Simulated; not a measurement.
Rows from a G0W0 calculation on WO2 (2H monolayer) (G0W0 on PBEsol, plane waves, PAW; PAW set soft_1; 6×6×1 mesh, 172 empty bands, screening to 54 eV, PAW set soft_1 files), in eV. Spin-orbit coupling is left out.

```
row                      k  band   start       Σx  Σc at the solution      Vxc
  A                      Γ    v2  -9.948  -25.073               5.081  -19.596
  B  (0.333, 0.333, 0.000)    c2  -1.723  -17.161              -5.642  -24.069
  C                      Γ    c1  -4.355  -18.207              -3.137  -22.569
  D                      Γ    v1  -6.317  -21.955               1.551  -20.429
  E  (0.333, 0.333, 0.000)    c1  -4.883  -17.366              -3.347  -21.866
  F  (0.333, 0.333, 0.000)    v1  -7.949  -22.052               1.623  -20.473
```

Question: Work out each quasiparticle level and how far it moved.

The quasiparticle equation reads E = start + Σx + Σc(E) − Vxc.

```
row   E (eV)  shift (eV)
  A  -10.344      −0.396
  B   -0.457      +1.266
  C   -3.129      +1.226
  D   -6.292      +0.025
  E   -3.730      +1.153
  F   -7.905      +0.044
```

The gap over the computed points goes from 1.43 eV to 2.56 eV.

Limits: not at the basis limit; coarse mesh for a sheet; no spin-orbit coupling.

The run (G0W0, PBEsol, WO2, 3 atoms, k-mesh 6×6×1, cutoff 420 eV, 172 empty bands, screening cutoff 54 eV, contour deformation) took 54 s on 4 threads of Arm Neoverse N1, shared host.

[Paths, hosts, dates, memory and timing lines, banners, echoed tables and standing remarks are left out of the program output.]

[Logs are printed without paths, hosts, clocks, repeated set-up lines and the standing remarks that a program may print on its own settings, such as how far it seeks lower states.]

[Runs of the session that timed out or met a known fault of the program may be left out.]

[Cells called generated may have been cut or substituted from an entry of the Crystallography Open Database or the Materials Project.]

[Hosts, paths, dates, database ids (printed as entryN), source tags and the programs' standing remarks are cut or masked in the printed files.]
